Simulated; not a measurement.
# Cr(100) / 2 layers Al(100) / Cr(100): conductance against the smearing width

Aim: how far does the smearing width move the conductance of Cr(100) / 2 layers Al(100) / Cr(100), and what does each rung cost?

Method: plane-wave DFT, PBE, PAW files; ballistic transport by layer matching (Landauer), zero bias.

Report form: the programs' logs are mostly left out.

### Step 1. The structure

The cell holds 14 atoms: 12 Cr and 2 Al. Its edges and angles: a = 2.884 Å, b = 2.884 Å, c = 21.291 Å, α = 90.0°, β = 90.0°, γ = 90.0°. It derives from Cr and Al. Regions: lead, 12 atoms (12 Cr); films, 2 atoms (2 Al). The structure is stacked along c, and the current runs across the ab planes.

### Step 2. Rung 1

This rung of a ladder sets the smearing width to 0.4 eV, coarser than advised. Energies from -0.27 to 0.27 eV in steps of 0.036 eV cover the slope of the Fermi function at 300 K, so the program can form a conductance.

The input, input.yaml:

```yaml
crystal:
  lattice:
    - [2.8839, 0.0, 0.0]
    - [0.0, 2.8839, 0.0]
    - [0.0, 0.0, 21.2910907047]
  atoms:
    - { symbol: Cr, position: [0.0, 0.0, 0.0338627556] }
    - { symbol: Cr, position: [0.5, 0.5, 0.1015882667] }
    - { symbol: Cr, position: [0.0, 0.0, 0.1693137778] }
    - { symbol: Cr, position: [0.5, 0.5, 0.2370392889] }
    - { symbol: Cr, position: [0.0, 0.0, 0.3047648] }
    - { symbol: Cr, position: [0.5, 0.5, 0.3724903111] }
    - { symbol: Al, position: [0.0, 0.0, 0.4531765333] }
    - { symbol: Al, position: [0.5, 0.5, 0.5468234667] }
    - { symbol: Cr, position: [0.0, 0.0, 0.6275096889] }
    - { symbol: Cr, position: [0.5, 0.5, 0.6952352] }
    - { symbol: Cr, position: [0.0, 0.0, 0.7629607111] }
    - { symbol: Cr, position: [0.5, 0.5, 0.8306862222] }
    - { symbol: Cr, position: [0.0, 0.0, 0.8984117333] }
    - { symbol: Cr, position: [0.5, 0.5, 0.9661372444] }
kpoints:
  mp_grid: { grid: [11, 11, 2] }
hamiltonian:
  xc: pbe
scf:
  occupations: { method: fermi_dirac, width: 0.4 }
output:
  transmission:
    leads: [[0, 1]]
    kmesh: [16, 16]
    e_range: [-0.27, 0.27]
    de: 0.036
```

Run with:

```bash
$ dft run input.yaml --threads 4 --pin off --max-ram 8192MiB --backend cpu --events-out ev --progress --plain --runs-dir out
```

The job ended after 36 s (4 threads of Arm Neoverse V2, shared host; peak memory 1.2 GiB; 2.2 min of CPU time).

The run finished; it serves as a test, and its numbers are not taken as the result.

### Step 3. Rung 2

This rung of a ladder sets the smearing width to 0.2 eV, coarser than advised.

input.yaml: that of step 2 with these lines changed.

```diff
@@ -25,3 +25,3 @@
 scf:
-  occupations: { method: fermi_dirac, width: 0.4 }
+  occupations: { method: fermi_dirac, width: 0.2 }
 output:
```

It took 35 s on 4 threads; peak memory 1.1 GiB.

The run finished; it serves as a test, and its numbers are not taken as the result.

### Step 4. Rung 3

This rung of a ladder sets the smearing width to 0.1 eV.

input.yaml: that of step 3 with these lines changed.

```diff
@@ -25,3 +25,3 @@
 scf:
-  occupations: { method: fermi_dirac, width: 0.2 }
+  occupations: { method: fermi_dirac, width: 0.1 }
 output:
```

The job ended after 39 s (4 threads; peak memory 1 GiB).

This run has no spin polarisation, although Cr can carry a moment.

This step gave:

* free energy: -41607.7525 eV
* energy at zero smearing: -41607.5757 eV
* Fermi energy: 16.51 eV
* cell area: 8.317 Å²
* step of the lead's potential: 3.9 meV
* ballistic conductance of the lead: 1.22e15 S/m²
* estimated errors of the lead's conductance: 0.1, 13.5, 1.6 % (band edges, k-mesh, distance from neutral)
* lead conductance per cell: 1.309 G₀
* conductance of the junction: 1.59e14 S/m²
* junction conductance per cell: 0.1711 G₀
* estimated errors of the junction's conductance: 0, 0.1, 27.9, 3.1, 2 % (energy step, band edges, k-mesh, leads' steps, distance from neutral)
* area resistance that the stack adds (contact term taken off, spin by spin): 5.454 fΩ m²

Per spin. The transmission, zone mean by energy, zero at the Fermi level:

```
energy (eV)  transmission, zone mean
     -0.270                    0.115
     -0.234                    0.128
     -0.198                    0.140
     -0.162                    0.122
     -0.126                    0.131
     -0.090                    0.138
     -0.054                    0.151
     -0.018                    0.175
      0.018                    0.181
      0.054                    0.173
      0.090                    0.181
      0.126                    0.180
      0.162                    0.185
      0.198                    0.192
      0.234                    0.202
      0.270                    0.221
```

The lead's potential steps by 3.9 meV from period to period, small in itself. The program estimates the junction's conductance to 28 % from the k-mesh, 2 % from the leads' distance from neutral and 3.1 % from their steps.

### Step 5. Rung 4

This rung of a ladder sets the smearing width to 0.05 eV.

input.yaml: that of step 4 with these lines changed.

```diff
@@ -25,3 +25,3 @@
 scf:
-  occupations: { method: fermi_dirac, width: 0.1 }
+  occupations: { method: fermi_dirac, width: 0.05 }
 output:
```

The job ended after 40 s (4 threads; peak memory 1 GiB; 2.4 min of CPU time).

Numbers from this step:

```
free energy                                                                : -41607.6197 eV
energy at zero smearing                                                    : -41607.5738 eV
step of the lead's potential                                               : 7.8 meV
ballistic conductance of the lead                                          : 1.23e15 S/m²
estimated errors of the lead's conductance                                 : 0, 13.5, 0.6 % (band edges, k-mesh, distance from neutral)
lead conductance per cell                                                  : 1.325 G₀
conductance of the junction                                                : 1.55e14 S/m²
junction conductance per cell                                              : 0.1661 G₀
estimated errors of the junction's conductance                             : 0.3, 0, 28.1, 6.1, 0.9 % (energy step, band edges, k-mesh, leads' steps, distance from neutral)
area resistance that the stack adds (contact term taken off, spin by spin) : 5.651 fΩ m²
```

Per spin. Transmission, zone mean against energy, zero at the Fermi level:

```
energy (eV)  transmission, zone mean
     -0.270                    0.114
     -0.234                    0.124
     -0.198                    0.135
     -0.162                    0.115
     -0.126                    0.124
     -0.090                    0.131
     -0.054                    0.144
     -0.018                    0.168
      0.018                    0.175
      0.054                    0.168
      0.090                    0.181
      0.126                    0.177
      0.162                    0.182
      0.198                    0.190
      0.234                    0.201
      0.270                    0.224
```

The conductance of the junction is 1.5e14 S/m², 2.9 % under the 1.6e14 S/m² of the last finished run, within the error estimates, leads' steps apart, of 28 and 28 %.

### Step 6. Rung 5

This rung of a ladder sets the smearing width to 0.025 eV.

input.yaml: that of step 5 with these lines changed.

```diff
@@ -25,3 +25,3 @@
 scf:
-  occupations: { method: fermi_dirac, width: 0.05 }
+  occupations: { method: fermi_dirac, width: 0.025 }
 output:
```

Run time: 41 s. Hardware: 4 threads; peak memory 1 GiB.

Numbers from this step:

* free energy: -41607.5838 eV
* energy at zero smearing: -41607.5711 eV
* step of the lead's potential: 11.3 meV
* ballistic conductance of the lead: 1.24e15 S/m²
* estimated errors of the lead's conductance: 0, 13.5, 0.3 % (band edges, k-mesh, distance from neutral)
* lead conductance per cell: 1.331 G₀
* conductance of the junction: 1.54e14 S/m²
* junction conductance per cell: 0.1650 G₀
* estimated errors of the junction's conductance: 0, 0, 28.1, 8.9, 0.5 % (energy step, band edges, k-mesh, leads' steps, distance from neutral)
* area resistance that the stack adds (contact term taken off, spin by spin): 5.699 fΩ m²

The conductance of the junction is 1.5e14 S/m², 0.69 % under the 1.5e14 S/m² of the last finished run, within the error estimates, leads' steps apart, of 28 and 28 %.

### Step 7. All levels side by side

Times are for 4 threads of Arm Neoverse V2, shared host. Results by setting:

```
no.  rung (eV)  conductance of the junction (S/m²)  area resistance that the stack adds (contact term taken off, spin by spin) (fΩ m²)  time  memory (GiB)
  1      0.025                             1.54e14                                                                               5.699  41 s           1.0
  2       0.05                             1.55e14                                                                               5.651  40 s           1.0
  3        0.1                             1.59e14                                                                               5.454  39 s           1.0
```

The runs together. The transmission, zone mean by energy, zero at the Fermi level:

```
energy (eV)  0.025   0.05    0.1
     -0.270  0.114  0.114  0.115
     -0.234  0.124  0.124  0.128
     -0.198  0.132  0.135  0.140
     -0.162  0.114  0.115  0.122
     -0.126  0.122  0.124  0.131
     -0.090  0.130  0.131  0.138
     -0.054  0.143  0.144  0.151
     -0.018  0.168  0.168  0.175
      0.018  0.173  0.175  0.181
      0.054  0.167  0.168  0.173
      0.090  0.181  0.181  0.181
      0.126  0.176  0.177  0.180
      0.162  0.181  0.182  0.185
      0.198  0.189  0.190  0.192
      0.234  0.201  0.201  0.202
      0.270  0.225  0.224  0.221
```

### Step 8. Results

| Quantity | Value |
| --- | --- |
| conductance, smearing width 0.1 | 0.1594×10¹⁵ S/m² |
| conductance, smearing width 0.05 | 0.1548×10¹⁵ S/m² |
| conductance, smearing width 0.025 | 0.1537×10¹⁵ S/m² |

**Reading.** Over the ladder the conductance spans 18 %. Distance from the last rung (0.025, 41 s): 0.4: 18 % in 36 s; 0.2: 12 % in 35 s; 0.1: 3.7 % in 39 s; 0.05: 0.70 % in 40 s. From 0.05 on, every rung lies within 2 % of the last, and the time hardly differs. The area resistance, a difference of two terms and so more sensitive, spans 5.45 to 5.70 fΩ m² over the rungs at advised settings. The last rung is a reference, not a proven limit, and errors from the settings that all rungs share don't show in this ladder. The runs have no spin polarisation, although Cr can order magnetically, which would change the channels. Among the rungs at advised settings, the program's error estimate for the conductance, leads' steps apart, is near 28 %. Al(100) is stretched by 0.75 % in plane to fit Cr(100), at its own atomic volume.

[Logs are printed without paths, hosts, clocks, repeated set-up lines and the standing remarks that a program may print on its own settings, such as how far it seeks lower states.]

[Hosts, paths, dates, database ids (printed as entryN), source tags and the programs' standing remarks are cut or masked in the printed files.]
